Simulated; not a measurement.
# Calculated records

MoI2 (1T sheet): Hubbard U and Hund's J by constrained RPA. The cell holds 3 atoms: 1 Mo and 2 I. Its edges and angles: a = 3.762 Å, b = 3.762 Å, c = 30.818 Å, α = 90.0°, β = 90.0°, γ = 120.0°. Vacuum lies along c. The calculation used DFT, PBE, plane waves, PAW (and 1 further level or step), with cutoff 420 eV, 6×6×1 k-mesh, smearing width 0.08 eV, default PAW, coordination {"Mo": "octahedral"}, magnetic state non-magnetic by constraint in one of its runs. The Mo t2g is U 2.51 eV, U′ 1.94 eV, J 0.26 eV, bare V 10.7 eV. The Mo d is U 3.00 eV, U′ 2.48 eV, J 0.24 eV, bare V 10.1 eV. The method is constrained RPA on non-magnetic PBE, 6×6×1 mesh, static; search for lower states off. It took 3 runs, 12 min in all on 4 threads of Arm Neoverse V1, shared host (the runs of this entry). For Mo t2g, screening cuts the on-site interaction from 10.70 eV to 2.51 eV. U − 2J differs from U′ by +0.04 eV, so the Kanamori relation holds well. The program's warnings: xc potential rough in thin density. The structure was relaxed with PBE. Limits: no spin-orbit coupling. The bands cross the Fermi level under this constraint, which need not be the crystal's state: magnetic order, correlation or a lattice distortion may open a gap.

```
Mo I
1.0
     0.00000    2.66001    2.66001
     2.66001   -2.66001    0.00000
    17.79296   17.79296  -17.79296
Mo I
1 2
Direct
  0.00000 0.00000 0.31652
  0.33333 0.66667 0.37394
  0.66667 0.33333 0.25909
```

[Paths, hosts, dates, memory and timing lines, banners, echoed tables and standing remarks are left out of the program output.]

[Logs are printed without paths, hosts, clocks, repeated set-up lines and the standing remarks that a program may print on its own settings, such as how far it seeks lower states.]

[Runs of the session that timed out or met a known fault of the program may be left out.]

[Hosts, paths, dates, database ids (printed as entryN), source tags and the programs' standing remarks are cut or masked in the printed files.]
